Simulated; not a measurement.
**A faulty run on random alloy of the diamond Si-C (dilute carbon) line, x = 0.0938 (64 atoms)**

Program: an electronic-structure code. The cell: 58 Si and 6 C.

input.yaml reads:

```yaml
crystal:
  lattice:
    - [10.58099, 0.0, 0.0]
    - [0.0, 10.58099, 0.0]
    - [0.0, 0.0, 10.58099]
  atoms:
    - { symbol: Si, position: [0.00307, 0.99884, 0.999] }
    - { symbol: Si, position: [0.12297, 0.12664, 0.12065] }
    - { symbol: Si, position: [0.0033, 0.24856, 0.2506] }
    - { symbol: Si, position: [0.12453, 0.37776, 0.37111] }
    - { symbol: C, position: [0.24939, 0.99927, 0.25214] }
    - { symbol: Si, position: [0.37292, 0.12467, 0.37334] }
    - { symbol: Si, position: [0.25008, 0.2511, 0.99792] }
    - { symbol: Si, position: [0.37716, 0.3767, 0.12595] }
    - { symbol: Si, position: [0.0017, 0.99871, 0.49977] }
    - { symbol: C, position: [0.12323, 0.12449, 0.626] }
    - { symbol: Si, position: [0.99869, 0.24925, 0.7487] }
    - { symbol: Si, position: [0.1234, 0.37373, 0.87498] }
    - { symbol: C, position: [0.24789, 0.00044, 0.75314] }
    - { symbol: Si, position: [0.3764, 0.12464, 0.87332] }
    - { symbol: Si, position: [0.24859, 0.2532, 0.5001] }
    - { symbol: Si, position: [0.3738, 0.37536, 0.62897] }
    - { symbol: Si, position: [0.00023, 0.50117, 0.00057] }
    - { symbol: Si, position: [0.12433, 0.62284, 0.12434] }
    [... 40 atom lines left out ...]
    - { symbol: Si, position: [0.50008, 0.74957, 0.75252] }
    - { symbol: Si, position: [0.62446, 0.87629, 0.8744] }
    - { symbol: Si, position: [0.74759, 0.50059, 0.75095] }
    - { symbol: Si, position: [0.87744, 0.62479, 0.87383] }
    - { symbol: Si, position: [0.75106, 0.75046, 0.50053] }
    - { symbol: Si, position: [0.87486, 0.87719, 0.6257] }
kpoints:
  mp_grid: { grid: [1, 1, 1] }
hamiltonian:
  XC: pbe
scf:
  occupations: { method: fixed }
  max_iter: 80
output:
  forces: true
```

Started as:

```console
> dft run input.yaml --threads 4 --pin off --max-ram 8192MiB --backend cpu --events-out ev --progress --plain --runs-dir out
```

The program printed:

```text
Error: YAML parse error: error: line 74 column 3: unknown field `XC`, expected one of xc, dispersion, noncollinear_xc, pseudopotentials, hubbard, deformation_potential_offset, integrals
  --> <input>:74:3
   |
72 |   mp_grid: { grid: [1, 1, 1] }
73 | hamiltonian:
74 |   XC: pbe
   |   ^ unknown field `XC`, expected one of xc, dispersion, noncollinear_xc, pseudopotentials, hubbard, deformation_potential_offset, integrals
75 | scf:
76 |   occupations: { method: fixed }
   |
```

Wall time 0.04 s (4 threads of AMD EPYC 7B13 (Zen 3), shared host); peak memory 0.028 GiB.

What is at fault here, and what would mend it?

A misspelt key: hamiltonian.XC = "pbe" and hamiltonian.xc removed.

The fix is to spell the key as the program knows it.

The program refused it before any cycle.

[Logs are printed without paths, hosts, clocks, repeated set-up lines and the standing remarks that a program may print on its own settings, such as how far it seeks lower states.]

[Hosts, paths, dates, database ids (printed as entryN), source tags and the programs' standing remarks are cut or masked in the printed files.]
